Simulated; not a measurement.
## The unslipped end of a generalised stacking fault on (111) (glide set) of a Ge-Sn solid solution (48 atoms): a reference run and its variants

The cell holds 48 atoms: 34 Ge and 14 Sn. Cell: a = 8.334 Å, b = 7.218 Å, c = 20.515 Å, α = 90.0°, β = 90.0°, γ = 90.0°. It derives from Ge and Sn. Diamond-structure Ge lattice (a = 5.8932 Å, the value set for the mixture), cell with z along [111], 2 x 1 x 2 periods; the third cell vector is tilted by 0.000 of 1/2[1-10] and lengthened by 0.1 Å, so the stacking has no slip (glide set); displaced by a Gaussian of 0.01 Å; 14 of 48 Ge sites given to Sn at random (lattice constant by Vegard's rule between Ge and Sn).

Geometry: as built.

Reference run: Kohn-Sham DFT, PBE, PAW (set soft_2), plane waves, cutoff 420 eV, k-mesh 2×2×1, fermi-dirac smearing of 0.025 eV.

```
r.m.s. force component                           : 0.788 eV/Å
pressure                                         : 5.368 GPa
spacing of highest filled and lowest empty level : 0.021 eV
SCF cycles                                       : 8
time                                             : 64 s on 4 threads of AMD EPYC 9R14 (Zen 4), shared host
```

Variants, in no order:
A. functional RPBE
B. k-mesh 3×3×2
C. Γ point alone
D. support functions medium

Q: Order the variants from the smallest to the largest r.m.s. change of the forces.

D, A, B, C.

| variant | Δ force, r.m.s. (meV/Å) | share of r.m.s. force (%) |
| --- | --- | --- |
| D. support functions medium | 0.417 | 0.0529 |
| A. functional RPBE | 20.4 | 2.59 |
| B. k-mesh 3×3×2 | 56.4 | 7.16 |
| C. Γ point alone | 238 | 30.2 |

[Logs are printed without paths, hosts, clocks, repeated set-up lines and the standing remarks that a program may print on its own settings, such as how far it seeks lower states.]

[Hosts, paths, dates, database ids (printed as entryN), source tags and the programs' standing remarks are cut or masked in the printed files.]
